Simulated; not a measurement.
Records of electronic-structure calculations.

**Co2AgS2, from a guessed structure to a relaxed one**

Symmetry: I4/mmm, No. 139, tetragonal system. Conventional cell: a = 3.467 Å, b = 3.467 Å, c = 12.151 Å, α = 90.00°, β = 90.00°, γ = 90.00°. Nearest to Ag lie 8 S at 2.99 Å. Nearest to Co lie 4 S at 2.18 Å. Nearest to S lie 4 Co at 2.18 Å and 4 Ag at 2.99 Å. Farther neighbours and most contacts between anions are not listed.

```xyz
5
Lattice="-1.7334 1.7334 6.0755 1.7334 -1.7334 6.0755 1.7334 1.7334 -6.0755" Properties=species:S:1:pos:R:3 pbc="T T T"
Ag    0.0000    0.0000    0.0000
Co    1.7334    0.0000    3.0377
Co    0.0000    1.7334    3.0377
S     0.0000    0.0000    7.7844
S     0.0000    0.0000    4.3665
```

```
method               : DFT, PBEsol, plane-wave PAW, files of the set soft_1, scalar-relativistic, ferromagnetic start, cell and ions relaxed at zero pressure; PAW set soft_1
program              : unnamed code
settings             : cutoff 420 eV, 11×11×11 k-mesh, Fermi-Dirac occupations, smearing width 0.05 eV, collinear spin, PAW set soft 1, starting moments 0 2 2 0 0 μB
cost                 : 1 run, 2.3 min in all on 4 threads of Arm Neoverse V1, shared host (the runs of this entry)
notes                : The program’s warnings: seeded moment not kept.
space group, relaxed : I4/mmm
conventional cell    : a = 3.467, b = 3.467, c = 12.151 Å; α = 90.0°, β = 90.0°, γ = 90.0°
volume per atom      : 14.60 Å³ (guess 15.50)
total moment         : 0.00 μB in the cell of 5 atoms
```

Co2AgS2 relaxes to I4/mmm with a = 3.467, b = 3.467 and c = 12.151 Å. The guessed volume was 6 % too large.

[Logs are printed without paths, hosts, clocks, repeated set-up lines and the standing remarks that a program may print on its own settings, such as how far it seeks lower states.]

[Hosts, paths, dates, database ids (printed as entryN), source tags and the programs' standing remarks are cut or masked in the printed files.]
